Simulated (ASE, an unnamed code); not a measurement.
**Random hcp (Re, Ru, Rh, Ir) solid solution (100 atoms): geometry optimisation**

Wanted: the relaxed structure of random hcp (Re, Ru, Rh, Ir) solid solution (100 atoms) and its electronic structure.

Calculated with the unnamed code; Kohn-Sham DFT, PBE, PAW (set soft_2), plane waves.

### 1. The starting structure

The cell holds 100 atoms: 33 Ir, 28 Re, 24 Ru and 15 Rh. Cell: a = 13.650 Å, b = 13.650 Å, c = 8.736 Å, α = 90.0°, β = 90.0°, γ = 120.0°. It derives from Re and Ru, Ir and Rh. Hcp lattice (a = 2.73 Å, c = 4.368 Å, the mean of the end members), 5 x 5 x 2 cells, metal sites filled at random with 28 Re, 24 Ru, 15 Rh, 33 Ir; not relaxed, displaced by a Gaussian of 0.02 Å.

Before any run, some limits are plain. The host structure and its lattice constant were typed by rule, without a check against the phase diagram. The levels lack spin–orbit coupling, which is large for the heavy elements here.

### 2. Single point at the start

A single point comes first, to see the forces before anything moves.

The input, input.yaml:

```yaml
crystal:
  lattice:
    - [13.65, 0.0, 0.0]
    - [-6.825, 11.82125, 0.0]
    - [0.0, 0.0, 8.736]
  atoms:
    - { symbol: Ir, position: [0.99902, 0.99789, 0.99752] }
    - { symbol: Ir, position: [0.06716, 0.13126, 0.24872] }
    - { symbol: Re, position: [0.00125, 0.00289, 0.50255] }
    - { symbol: Ir, position: [0.06581, 0.13298, 0.74732] }
    - { symbol: Ir, position: [0.9992, 0.19929, 0.00284] }
    - { symbol: Ir, position: [0.06633, 0.33206, 0.24711] }
    - { symbol: Re, position: [0.00241, 0.19951, 0.50112] }
    - { symbol: Ir, position: [0.06775, 0.33503, 0.74816] }
    - { symbol: Re, position: [0.00043, 0.39929, 0.99645] }
    - { symbol: Ru, position: [0.06713, 0.53336, 0.24851] }
    - { symbol: Re, position: [0.0015, 0.40147, 0.49937] }
    - { symbol: Re, position: [0.0651, 0.53264, 0.74991] }
    - { symbol: Ru, position: [0.99911, 0.59892, 0.0036] }
    - { symbol: Ir, position: [0.0642, 0.73209, 0.25216] }
    - { symbol: Ir, position: [0.00358, 0.60281, 0.50288] }
    - { symbol: Ru, position: [0.06779, 0.73392, 0.75225] }
    - { symbol: Ru, position: [0.00024, 0.79903, 0.99962] }
    - { symbol: Ir, position: [0.06635, 0.93153, 0.2493] }
    - { symbol: Rh, position: [0.00208, 0.79987, 0.49822] }
    - { symbol: Re, position: [0.0677, 0.93896, 0.74997] }
    - { symbol: Ru, position: [0.20029, 0.00169, 0.0001] }
    - { symbol: Ru, position: [0.26855, 0.13315, 0.25298] }
    - { symbol: Ir, position: [0.20329, 0.0043, 0.49955] }
    - { symbol: Rh, position: [0.26532, 0.13309, 0.75295] }
    - { symbol: Re, position: [0.19968, 0.20111, 0.0007] }
    - { symbol: Ru, position: [0.26399, 0.33128, 0.24911] }
    - { symbol: Ru, position: [0.19695, 0.20059, 0.50052] }
    - { symbol: Ru, position: [0.26603, 0.33448, 0.74982] }
    - { symbol: Ru, position: [0.202, 0.40276, 0.0008] }
    - { symbol: Re, position: [0.26783, 0.53399, 0.24882] }
    - { symbol: Ru, position: [0.20223, 0.4001, 0.49766] }
    - { symbol: Ir, position: [0.2674, 0.53311, 0.74973] }
    - { symbol: Re, position: [0.20074, 0.60094, 0.99663] }
    - { symbol: Rh, position: [0.26709, 0.73394, 0.25] }
    - { symbol: Ru, position: [0.19905, 0.59945, 0.50039] }
    - { symbol: Re, position: [0.26566, 0.73423, 0.75362] }
    - { symbol: Re, position: [0.20153, 0.80054, 0.99814] }
    - { symbol: Ir, position: [0.26687, 0.93382, 0.24788] }
    - { symbol: Re, position: [0.20143, 0.79994, 0.49813] }
    - { symbol: Ir, position: [0.26945, 0.9357, 0.74648] }
    - { symbol: Ru, position: [0.40083, 0.00101, 0.99846] }
    - { symbol: Ir, position: [0.46624, 0.13278, 0.24529] }
    - { symbol: Re, position: [0.40235, 0.00124, 0.49663] }
    - { symbol: Ru, position: [0.46474, 0.13319, 0.75368] }
    - { symbol: Re, position: [0.39937, 0.19829, 0.00125] }
    - { symbol: Rh, position: [0.465, 0.33089, 0.2476] }
    - { symbol: Ir, position: [0.4013, 0.20126, 0.50406] }
    - { symbol: Ir, position: [0.46891, 0.33422, 0.74845] }
    - { symbol: Rh, position: [0.39904, 0.39886, 0.99791] }
    - { symbol: Rh, position: [0.46942, 0.53368, 0.25072] }
    - { symbol: Ir, position: [0.40096, 0.40215, 0.50029] }
    - { symbol: Ru, position: [0.466, 0.53404, 0.7507] }
    - { symbol: Rh, position: [0.40112, 0.60318, 0.99983] }
    - { symbol: Ir, position: [0.4684, 0.73431, 0.25253] }
    - { symbol: Re, position: [0.40003, 0.59815, 0.49952] }
    - { symbol: Re, position: [0.46523, 0.72901, 0.75135] }
    - { symbol: Ir, position: [0.39906, 0.80022, 0.99803] }
    - { symbol: Re, position: [0.46876, 0.93646, 0.25147] }
    - { symbol: Ir, position: [0.39943, 0.79771, 0.49832] }
    - { symbol: Rh, position: [0.46396, 0.92935, 0.74948] }
    - { symbol: Rh, position: [0.59988, 0.99789, 0.0035] }
    - { symbol: Ir, position: [0.66843, 0.13556, 0.24984] }
    - { symbol: Ru, position: [0.59955, 0.00088, 0.50046] }
    - { symbol: Rh, position: [0.66603, 0.13569, 0.74752] }
    - { symbol: Ir, position: [0.59989, 0.20047, 0.99777] }
    - { symbol: Ru, position: [0.66937, 0.33724, 0.25066] }
    - { symbol: Ir, position: [0.60144, 0.20024, 0.50033] }
    - { symbol: Ir, position: [0.66418, 0.33233, 0.74943] }
    - { symbol: Rh, position: [0.59737, 0.39825, 0.99776] }
    - { symbol: Ru, position: [0.66665, 0.53436, 0.25205] }
    - { symbol: Ir, position: [0.59681, 0.40154, 0.50011] }
    - { symbol: Ir, position: [0.6667, 0.53317, 0.74983] }
    - { symbol: Rh, position: [0.60131, 0.59936, 0.00351] }
    - { symbol: Re, position: [0.66552, 0.73353, 0.24757] }
    - { symbol: Ru, position: [0.59899, 0.60157, 0.5002] }
    - { symbol: Re, position: [0.66761, 0.73505, 0.74684] }
    - { symbol: Re, position: [0.59924, 0.80135, 0.00257] }
    - { symbol: Ir, position: [0.6672, 0.93438, 0.24751] }
    [... 16 atom lines left out ...]
    - { symbol: Ru, position: [0.80054, 0.60072, 0.49908] }
    - { symbol: Rh, position: [0.86608, 0.73421, 0.74828] }
    - { symbol: Ir, position: [0.80034, 0.80176, 0.00173] }
    - { symbol: Re, position: [0.86666, 0.93374, 0.2541] }
    - { symbol: Rh, position: [0.79938, 0.80182, 0.49953] }
    - { symbol: Re, position: [0.86825, 0.93309, 0.74834] }
kpoints:
  mp_grid: { grid: [2, 2, 2] }
hamiltonian:
  xc: pbe
scf:
  occupations: { method: methfessel_paxton, width: 0.15 }
output:
  forces: true
  stress: true
  populations: true
  dos:
    method: { smearing: { sigma: 0.15 } }
    de: 0.1
    projected: { site_lists: { Ir: [Ir], Re: [Re], Rh: [Rh], Ru: [Ru] } }
  eigenvalues: true
```

Launch:

```
$ dft run input.yaml --threads 32 --pin off --max-ram 143360MiB --backend cuda --events-out ev --progress --plain --runs-dir out
```

Numbers of over 12 decimals in the logs are rounded to 6 here.

The log of the run:

```text
Engine: dft, aarch64-unknown-linux-gnu
Pseudopotentials: kind: paw
Pseudopotential: Ir, paw, valence charge 17, recommended cutoff 420 eV (normal), Ir.paw
Pseudopotential: Re, paw, valence charge 15, recommended cutoff 420 eV (normal), Re.paw
Pseudopotential: Ru, paw, valence charge 16, recommended cutoff 420 eV (normal), Ru.paw
Pseudopotential: Rh, paw, valence charge 17, recommended cutoff 420 eV (normal), Rh.paw
Functional definition: PBE
  parameter kappa = 0.804
  parameter beta = 0.066725
  exchange = pbe_x(kappa = kappa, mu = beta*pi^2/3)
  correlation = pbe_c(beta = beta)
device memory: the entry about to start is reckoned to put 52.2 GiB on a device that reports 182.5 GiB free
GPU FFT provider: cuFFT
GPU libraries: cuBLAS 13.8.1, cuFFT 12.4.0, cuSOLVER 12.3.2
GPU matrix products: emulated (plane waves: as basis.precision tells), large ones in fixed point in workspaces of 1.00 GiB
Crystal: 100 atoms, lattice volume = 1409.642 Å³
Basis set: ecut = 420 eV, 27509 PW (Γ), exchange–correlation on 192×192×120 points (8 copies of the dense FFT grid, shifted against one another)
Bands: 972, of which v1, the nominal top of the filled ones, is band 810 counted from 1 (809 counted from 0)
Symmetry: 1 space group operations
Space group: P1 (ITA 1), of the structure as read, at distance tolerance 1.1e-4 Å
k-points: 8
Non-local potential: Ir, projectors of the file, l = 0: 3, l = 1: 2, l = 2: 2, l = 3: 1
Non-local potential: Re, projectors of the file, l = 0: 3, l = 1: 2, l = 2: 2, l = 3: 1
Non-local potential: Ru, projectors of the file, l = 0: 3, l = 1: 2, l = 2: 2, l = 3: 1
Non-local potential: Rh, projectors of the file, l = 0: 3, l = 1: 2, l = 2: 2, l = 3: 1
PAW form: soft (Blöchl's): semilocal exchange-correlation on the pseudo side does not see the compensation charge
PAW one-centre angular grid: Ir, 590 points (default); XC on 64 Gauss nodes
PAW one-centre angular grid: Re, 590 points (default); XC on 64 Gauss nodes
PAW one-centre angular grid: Ru, 590 points (default); XC on 64 Gauss nodes
PAW one-centre angular grid: Rh, 590 points (default); XC on 64 Gauss nodes
Initial density: superposition of atomic densities (neutral atoms: chi_scale 0, normalization atom), corrected by the library's trained network
Initial wavefunctions: pseudopotential atomic-orbital guess
GPU buffer pool allocated for 552960 grid points (all kernels)
GPU transforms: local potential and band sums: pruned to the plane-wave sphere, on 96×96×60
Functional: x = pbe(κ = 0.804, μ = 0.219515), c = pbe(β = 0.066725)
SCF iter   1: F=—  HF=-935314.404520 eV  |F-HF|=—  |Δ(HF+E_count)|=         —  Δρ=1.51e-2  dr2=1.17e1  ethr=1.77e-3  ⟨swp⟩=5.0  Hψ=25019  notcnv=0  defer=27
preconditioner: auto → Kerker (q_TF=auto, 2.792 Å⁻¹)  [metal: Δε(μ)=0.002 eV  Ē_g=5.656 eV  σ=0.150 eV  W_gap=0.01  n_scr=498 (ndim 8)  ℏωp=28.3 eV  f_vac=0.000  D(μ)=89.91/eV (n_scr^D=938)]
SCF iter   2: F=—  HF=-935314.156940 eV  |F-HF|=—  |Δ(HF+E_count)|=   2.48e-1  S|Δr|=    0.00e0  Δρ=8.09e-3  dr2=4.24e0  ethr=7.25e-4  ⟨swp⟩=1.0  Hψ=8944  notcnv=0  defer=34
SCF iter   3: F=—  HF=-935314.038697 eV  |F-HF|=—  |Δ(HF+E_count)|=   1.18e-1  S|Δr|=    0.00e0  Δρ=1.07e-3  dr2=1.13e-1  ethr=2.62e-4  ⟨swp⟩=2.0  Hψ=7157  notcnv=0  defer=34
SCF iter   4: F=—  HF=-935314.040633 eV  |F-HF|=—  |Δ(HF+E_count)|=   1.94e-3  S|Δr|=    0.00e0  Δρ=2.83e-4  dr2=9.80e-3  ethr=6.97e-6  ⟨swp⟩=1.1  Hψ=6937  notcnv=0  defer=34
SCF iter   5: F=—  HF=-935314.019509 eV  |F-HF|=—  |Δ(HF+E_count)|=   2.11e-2  S|Δr|=    0.00e0  Δρ=1.06e-4  dr2=4.44e-4  ethr=6.05e-7  ⟨swp⟩=1.6  Hψ=6982  notcnv=0  defer=34
SCF iter   6: F=—  HF=-935314.019488 eV  |F-HF|=—  |Δ(HF+E_count)|=   2.06e-5  S|Δr|=    0.00e0  Δρ=2.98e-5  dr2=2.69e-5  ethr=2.74e-8  ⟨swp⟩=2.0  Hψ=12798  notcnv=0  defer=34
SCF iter   7: F=—  HF=-935314.034124 eV  |F-HF|=—  |Δ(HF+E_count)|=   1.46e-2  S|Δr|=    0.00e0  Δρ=7.65e-6  dr2=2.74e-6  ethr=1.66e-9  ⟨swp⟩=1.0  Hψ=7776  notcnv=0  defer=37
SCF iter   8: F=—  HF=-935314.034123 eV  |F-HF|=—  |Δ(HF+E_count)|=   2.44e-7  S|Δr|=    0.00e0  Δρ=2.00e-6  dr2=1.97e-7  ethr=1.69e-10  ⟨swp⟩=2.5  Hψ=10092  notcnv=0  defer=37
SCF iter   9: F=-935314.034123 eV  HF=-935314.034123 eV  |F-HF|=1.75e-8  |Δ(HF+E_count)|=   8.61e-9  S|Δr|=    0.00e0  Δρ=7.13e-7  dr2=1.98e-8  ethr=6.17e-12  ⟨swp⟩=7.1  Hψ=25406  notcnv=0
SCF 1 converged in 9 iterations: F = -935314.034123 eV  dr2 = 1.98e-8
  greatest PAW one-centre occupation: 1.000 electrons in one spin orbital (limit 2), on the Ir atom at site 31 (counted from 0), in its partial waves of l = 0
SCF converged after 9 iterations
Stability not checked: this state was not tested for a lower state beside it, because cold or Methfessel-Paxton smearing, or corrected tetrahedra, fill the levels in a way that the test cannot read (fill_not_monotonic; see scf.lower_state_search)
Free energy (F): -935314.034123 eV
Harris-Foulkes:  -935314.034123 eV  (|F-HF|=1.75e-8)
Internal energy: -935314.001111 eV  (E = F + TS)
E sigma→0 (E₀):  -935314.025870 eV
Entropy (-TS):   -0.033012 eV (-0.330 meV/atom)
Fermi energy:    24.443029 eV
Step filling:    the computed levels leave a gap of 0.0023 eV = 0.0 smearing widths at the electron count; against every level under it full and every level over it empty, smearing changes F+E_penalty+E_count by -9.014 meV and its σ→0 estimate by -0.761 meV
--- Per-component energies (eV) ---
  E_band       = -7277.228392
  E_kinetic    = 56659.245459
  E_local      = -111306.296770  (includes V_loc(G=0)·N_el)
  E_nonlocal   = 17286.607060
  E_hartree    = 39746.502696
  E_xc         = -28078.847514
  E_vxc        = -28369.539741  (∫ρ·V_xc dr)
  E_paw        = -683676.556918  (= ΣΔE_a)
  E_vpaw       = -21040.263379  (= ΣTr[D̂ρ^β])
  E_aug_tail   = 0.009084  (compensation charges beyond the density's cutoff)
  E_ewald      = -225944.664208
  E_smearing   = -0.033012  (= −TS)
  E_closure    = 0.000000  (closes the sum)
  Σ components = -935314.034123   (vs F -935314.034123, Δ=0.00e0)
--- Forces (eV/Å), atoms counted from 1 ---
[... 100 lines of forces left out ...]
  max |Σ_I F_I| component: 4.69e-5 eV/Å
--- Stress (GPa, compression-positive) ---
        7.183520      -0.260837      -0.011838
       -0.260837       6.740408      -0.130971
       -0.011838      -0.130971       3.346295
  P = ⅓ Tr σ = 5.7567 GPa (57.567 kbar)
--- Band table (eV; the first three rows and the last of 8) ---
--- Löwdin populations: 100 sites ---
  site symbol       q [e]
[... 100 lines, one an atom, left out ...]
  spilling = 0.009379 (of n_electrons = 1620.000000)
```

Elapsed: 5.2 s, on 1 × NVIDIA GB200 with 32 threads of Arm Neoverse V2, shared host; peak memory 5.5 GiB; 32 s of CPU time.

Reading the cycles: dr2 is the Hartree energy of the density residual (eV), the measure of convergence; HF is the Harris–Foulkes estimate of the energy, which meets the free energy F at convergence.

That memory is the host's; the program planned up to 52.2 GiB on the GPU. Forces of this run were stored rounded, and per-atom blocks of the log weren't kept.

Read from the output:

- free energy: -935314.0341 eV
- free energy per atom: -9353.1403 eV/atom
- SCF cycles: 9
- pressure: 5.757 GPa
- r.m.s. force component: 0.4303 eV/Å
- longest force: 1.74 eV/Å
- Fermi energy: 24.44 eV
- levels partly filled by over 2 per cent: 83
- spilling of the projection: 0.009379

The r.m.s. force component of 0.43 eV/Å and the pressure of 5.8 GPa set the starting point.

Length of the force by element:

| element | coordination | atoms | mean length of the force (eV/Å) | spread | least | most |
| --- | --- | --- | --- | --- | --- | --- |
| Ir | all | 33 | 0.743 | 0.319 | 0.283 | 1.74 |
| Re | all | 28 | 0.708 | 0.309 | 0.206 | 1.66 |
| Rh | all | 15 | 0.676 | 0.217 | 0.314 | 1.10 |
| Ru | all | 24 | 0.565 | 0.291 | 0.110 | 1.46 |

### 3. Relaxation

With the cell held, the atoms are moved downhill towards a nearby minimum.

input.yaml, the sections that differ from step 2:

```yaml
output:
  forces: true
relax:
  f_tol: 0.03
  max_steps: 151
# crystal, kpoints, hamiltonian, scf: as in step 2
```

The log of the run:

```text
[...]
GPU FFT provider: cuFFT
GPU libraries: cuBLAS 13.8.1, cuFFT 12.4.0, cuSOLVER 12.3.2
[...]
Crystal: 100 atoms, lattice volume = 1409.642 Å³
Basis set: ecut = 420 eV, 27509 PW (Γ), exchange–correlation on 192×192×120 points (8 copies of the dense FFT grid, shifted against one another)
Bands: 972, of which v1, the nominal top of the filled ones, is band 810 counted from 1 (809 counted from 0)
Symmetry: 1 space group operations
[...]
k-points: 8
[...]
GPU buffer pool allocated for 552960 grid points (all kernels)
[...]
SCF iter   1: F=—  HF=-935314.404523 eV  |F-HF|=—  |Δ(HF+E_count)|=         —  Δρ=1.51e-2  dr2=1.17e1  ethr=1.77e-3  ⟨swp⟩=5.0  Hψ=25019  notcnv=0  defer=27
[...]
SCF iter   7: F=-935314.034121 eV  HF=-935314.034124 eV  |F-HF|=2.44e-6  |Δ(HF+E_count)|=   1.82e-6  S|Δr|=    0.00e0  Δρ=7.58e-6  dr2=2.81e-6  ethr=1.39e-9  ⟨swp⟩=3.0  Hψ=14709  notcnv=0
SCF 1 converged in 7 iterations: F = -935314.034121 eV  dr2 = 2.81e-6
[...]
relax step   1: F+E_penalty+E_count = -935314.03412115 eV  Δ(F+E_penalty+E_count) = +0.000e0 eV  max|allowed force component| = 1.260e0 eV/Å  Δτ_max = 0.0000 Å  (7 SCF iters, dr2 threshold 2.25e-5 eV, accepted)
[...]
relax step   2: F+E_penalty+E_count = -935314.63297970 eV  Δ(F+E_penalty+E_count) = -5.989e-1 eV  max|allowed force component| = 1.202e0 eV/Å  Δτ_max = 0.1744 Å  (6 SCF iters, dr2 threshold 9.93e-5 eV, accepted)
[...]
relax step   3: F+E_penalty+E_count = -935315.38759611 eV  Δ(F+E_penalty+E_count) = -7.546e-1 eV  max|allowed force component| = 4.971e-1 eV/Å  Δτ_max = 0.1083 Å  (6 SCF iters, dr2 threshold 9.03e-5 eV, accepted)
[...]
relax step   4: F+E_penalty+E_count = -935315.49311348 eV  Δ(F+E_penalty+E_count) = -1.055e-1 eV  max|allowed force component| = 2.156e-1 eV/Å  Δτ_max = 0.0415 Å  (6 SCF iters, dr2 threshold 4.22e-5 eV, accepted)
[...]
relax step   5: F+E_penalty+E_count = -935315.51632420 eV  Δ(F+E_penalty+E_count) = -2.321e-2 eV  max|allowed force component| = 2.955e-2 eV/Å  Δτ_max = 0.0168 Å  (6 SCF iters, dr2 threshold 7.94e-6 eV, accepted)
[...]
relax step   6: F+E_penalty+E_count = -935315.51632435 eV  Δ(F+E_penalty+E_count) = -1.494e-7 eV  max|allowed force component| = 2.956e-2 eV/Å  Δτ_max = 0.0000 Å  (3 SCF iters, accepted)
SCF converged after 3 iterations
[...]
Free energy (F): -935315.516324 eV
[...]
Internal energy: -935315.495957 eV  (E = F + TS)
E sigma→0 (E₀):  -935315.511233 eV
Entropy (-TS):   -0.020367 eV (-0.204 meV/atom)
Fermi energy:    24.436458 eV
[...]
--- Forces (eV/Å), atoms counted from 1 ---
[... 100 lines of forces left out ...]
  max |Σ_I F_I| component: 2.58e-5 eV/Å
--- Relaxed structure (6 steps of the walk, 6 accepted, 0 SCFs on fresh bases) ---
  F+E_penalty+E_count = -935315.51632435 eV   max|allowed force component| = 2.956e-2 eV/Å
  atoms:
[... 100 atom lines left out ...]
```

Run time: 12 s. Hardware: 1 × NVIDIA GB200 with 32 threads; peak memory 2.1 GiB.

That memory is the host's; the program planned up to 48.4 GiB on the GPU.

Step by step:

```
step  energy less that of the first step (eV)  largest force component (eV/Å)
   1                                   0.0000                          1.2602
   2                                  -0.5989                          1.2022
   3                                  -1.3535                          0.4971
   4                                  -1.4590                          0.2156
   5                                  -1.4822                          0.0296
   6                                  -1.4822                          0.0296
```

The atoms that moved most (Å):

```csv
atom,dx,dy,dz,length
Ir85,-0.040,0.067,-0.047,0.091
Ru22,-0.037,0.010,-0.079,0.088
Ru87,0.072,-0.007,0.044,0.085
Re20,0.044,-0.067,0.027,0.085
Re80,-0.067,0.018,0.033,0.077
Re84,0.050,0.031,-0.031,0.066
Ir47,-0.009,-0.056,-0.032,0.065
Ir15,-0.028,-0.044,-0.032,0.061
```

The relaxation changed the energy by -14.8 meV/atom, and atoms moved by 0.043 Å r.m.s., 0.091 Å at most.

[end of part 1 of 2]

[Logs are printed without paths, hosts, clocks, repeated set-up lines and the standing remarks that a program may print on its own settings, such as how far it seeks lower states.]

[Hosts, paths, dates, database ids (printed as entryN), source tags and the programs' standing remarks are cut or masked in the printed files.]
